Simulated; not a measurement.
# SrCrO3 (Pm-3m): how robust is the cRPA U?, part 2 of 2

Aim: hold the target of a cRPA run on SrCrO3 (Pm-3m) and move one thing at a time.

Constrained RPA on LDA, plane waves, PAW.

So far. Step 4 (Changed: 2×2×2 mesh): On the Cr d shell, screening brings the on-site interaction from 17.9 eV down to U = 3.48 eV. Step 5 (Changed: smooth pair densities): On the Cr d shell, screening brings the on-site interaction from 16.8 eV down to U = 3.02 eV.

## Step 6: Changed: accuracy high

The input, input.yaml:

```yaml
crystal:
  lattice:
    - [0.0, -3.82, 0.0]
    - [0.0, 0.0, 3.82]
    - [-3.82, 0.0, 0.0]
  atoms:
    - { symbol: Sr, position: [0.0, 0.0, 0.0] }
    - { symbol: Cr, position: [0.5, 0.5, 0.5] }
    - { symbol: O, position: [0.5, 0.5, 0.0] }
    - { symbol: O, position: [0.5, 0.0, 0.5] }
    - { symbol: O, position: [0.0, 0.5, 0.5] }
kpoints:
  mp_grid: { grid: [8, 8, 8] }
hamiltonian:
  xc: lda
scf:
  occupations: { method: gaussian, width: 0.08 }
  n_extra_bands: 19
  max_iter: 150
  lower_state_search: "off"
output:
  crpa:
    kmesh: [4, 4, 4]
    target_bands: [v1, c4]
    projections: [{ species: Cr, l: d, shell: 3 }]
    accuracy: high
```

Run with:

```bash
$ dft run input.yaml --threads 16 --pin off --max-ram 36864MiB --backend cpu --events-out ev --progress --plain --runs-dir out
```

Numbers of over 12 decimals in the logs are rounded to 6 here.

What it wrote:

```text
[...]
Crystal: 5 atoms, lattice volume = 55.743 Å³
Basis set: ecut = 420 eV, 1045 PW (Γ)
Bands: 40, of which v1, the nominal top of the filled ones, is band 21 counted from 1 (20 counted from 0)
Symmetry: 48 space group operations
[...]
k-points: 35 of 512
[...]
χ-basis size per q: N_G = 192..211
[...]
screened: U = 2.9925 eV, U' = 2.1625 eV, J = 0.3952 eV
      screened d-shell averages: U_bar = F0 = 2.3285 eV, J_bar = 0.5612 eV
      screened, to within: U = 2.4e-4 eV, U' = 2.4e-4 eV, J = 4.9e-5 eV
      screened d-shell averages, to within: U_bar = 1.6e-4 eV, J_bar = 7.0e-5 eV
      bare: V = 16.7955 eV, V' = 15.6204 eV, J = 0.5330 eV
      bare d-shell averages: V_bar = F0 = 15.8554 eV, J_bar = 0.7680 eV
[...]
[key lines of the parts left out:]
SCF converged after 6 iterations
Free energy (F): -8438.091227 eV
Fermi energy:    11.838399 eV
```

The job ended after 26 s (16 threads of Intel Xeon 6975P-C (Granite Rapids), shared host; peak memory 0.89 GiB; 5 min of CPU time).

This step gave:

- U: 2.993 eV
- U prime (inter-orbital): 2.162 eV
- J: 0.3952 eV
- bare V: 16.80 eV
- bare J: 0.5330 eV
- stated bound on U: 2.37e-4 eV
- U over bare V: 0.1782
- electrons in the window: 2.000
- head of the constrained inverse dielectric matrix: 0.1466
- least eigenvalue of the projection's overlap: 0.5297
- target functions: 5
- bands in the sums: 50
- width of the target bands: 6.132 eV
- weight of the projected orbitals in the window: 0.6914

On the Cr d shell, screening brings the on-site interaction from 16.8 eV down to U = 2.99 eV.

## Step 7: Changed: more bands than orbitals

Edit input.yaml of step 6 so:

```diff
@@ -23,4 +23,3 @@
     kmesh: [4, 4, 4]
-    target_bands: [v1, c4]
+    target_bands: [v1, c5]
     projections: [{ species: Cr, l: d, shell: 3 }]
-    accuracy: high
```

What it wrote:

```text
Error: invalid value for `output.crpa.projections`: 5 orbital(s) selected but the target window spans 6 band(s); name one orbital per band of it
```

It took 0.1 s on 16 threads; peak memory 0.1 GiB.

The program refused the input before any cycle.

The program's message: “Error: invalid value for `output.crpa.projections`: 5 orbital(s) selected but the target window spans 6 band(s); name one orbital per band of it”

The fault put into this input: more bands than orbitals.

## Step 8: Changed: potentials

Edit input.yaml of step 7 so:

```diff
@@ -15,2 +15,3 @@
   xc: lda
+  pseudopotentials: { kind: paw, source: dft }
 scf:
@@ -23,3 +24,3 @@
     kmesh: [4, 4, 4]
-    target_bands: [v1, c5]
+    target_bands: [v1, c4]
     projections: [{ species: Cr, l: d, shell: 3 }]
```

What it wrote:

```text
[...]
Crystal: 5 atoms, lattice volume = 55.743 Å³
Basis set: ecut = 930 eV, 3695 PW (Γ)
Bands: 40, of which v1, the nominal top of the filled ones, is band 21 counted from 1 (20 counted from 0)
Symmetry: 48 space group operations
[...]
k-points: 35 of 512
[...]
χ-basis size per q: N_G = 192..211
[...]
screened: U = 2.9909 eV, U' = 2.1646 eV, J = 0.3937 eV
      screened d-shell averages: U_bar = F0 = 2.3298 eV, J_bar = 0.5590 eV
      screened, to within: U = 8.5e-3 eV, U' = 8.4e-3 eV, J = 5.3e-4 eV
      screened d-shell averages, to within: U_bar = 7.5e-3 eV, J_bar = 7.8e-4 eV
      bare: V = 16.7925 eV, V' = 15.6195 eV, J = 0.5325 eV
      bare d-shell averages: V_bar = F0 = 15.8541 eV, J_bar = 0.7671 eV
[...]
[key lines of the parts left out:]
SCF converged after 9 iterations
Free energy (F): -8438.713260 eV
Fermi energy:    11.841944 eV
```

The job ended after 41 s (16 threads; peak memory 1.6 GiB).

Numbers from this step:

- U: 2.991 eV
- U prime (inter-orbital): 2.165 eV
- J: 0.3937 eV
- bare V: 16.79 eV
- bare J: 0.5325 eV
- stated bound on U: 0.008418 eV
- U over bare V: 0.1781
- electrons in the window: 2.000
- head of the constrained inverse dielectric matrix: 0.1466
- least eigenvalue of the projection's overlap: 0.5268
- target functions: 5
- bands in the sums: 50
- width of the target bands: 6.142 eV
- weight of the projected orbitals in the window: 0.6898

On the Cr d shell, screening brings the on-site interaction from 16.8 eV down to U = 2.99 eV.

## Step 9: Side by side

Times are wall times on 16 threads of Intel Xeon 6975P-C (Granite Rapids), shared host, good to a factor of about two.

```tsv
run	bare V (eV)	U (eV)	J (eV)	bound on U (eV)	width (eV)	time
target window	16.80	2.992	0.395	0.0053	6.13	15 s
6×6×6 mesh	16.67	2.982	0.391	0.0054	6.13	84 s
2×2×2 mesh	17.91	3.476	0.437	0.0052	6.13	2.8 s
smooth pair densities	16.80	3.022	0.412	0.0013	6.13	20 s
accuracy high	16.80	2.993	0.395	0.0002	6.13	26 s
potentials	16.79	2.991	0.394	0.0084	6.14	41 s
```

## Step 10: What came out

```
target window         : U 2.99 eV, J 0.40 eV
6×6×6 mesh            : U 2.98 eV, J 0.39 eV
2×2×2 mesh            : U 3.48 eV, J 0.44 eV
smooth pair densities : U 3.02 eV, J 0.41 eV
accuracy high         : U 2.99 eV, J 0.40 eV
potentials            : U 2.99 eV, J 0.39 eV
```

What this shows: 6×6×6 mesh moves U by −0.01 eV (within the solver's bounds, for the mean over orbitals) at 5.5 times the time. 2×2×2 mesh moves U by +0.48 eV at 0.18 times the time. Smooth pair densities moves U by +0.03 eV. Accuracy high moves U by +0.001 eV (within the solver's bounds, for the mean over orbitals). Potentials moves U by −0.001 eV (within the solver's bounds, for the mean over orbitals) at 2.7 times the time. The printed bound covers the solver alone, not the mesh. The parent state is non-magnetic and the interaction static (zero frequency); U depends on the window and the orbitals, so it belongs to this model alone.

[Paths, hosts, dates, memory and timing lines, banners, echoed tables and standing remarks are left out of the program output.]

[Logs are printed without paths, hosts, clocks, repeated set-up lines and the standing remarks that a program may print on its own settings, such as how far it seeks lower states.]

[Runs of the session that timed out or met a known fault of the program may be left out.]

[Hosts, paths, dates, database ids (printed as entryN), source tags and the programs' standing remarks are cut or masked in the printed files.]
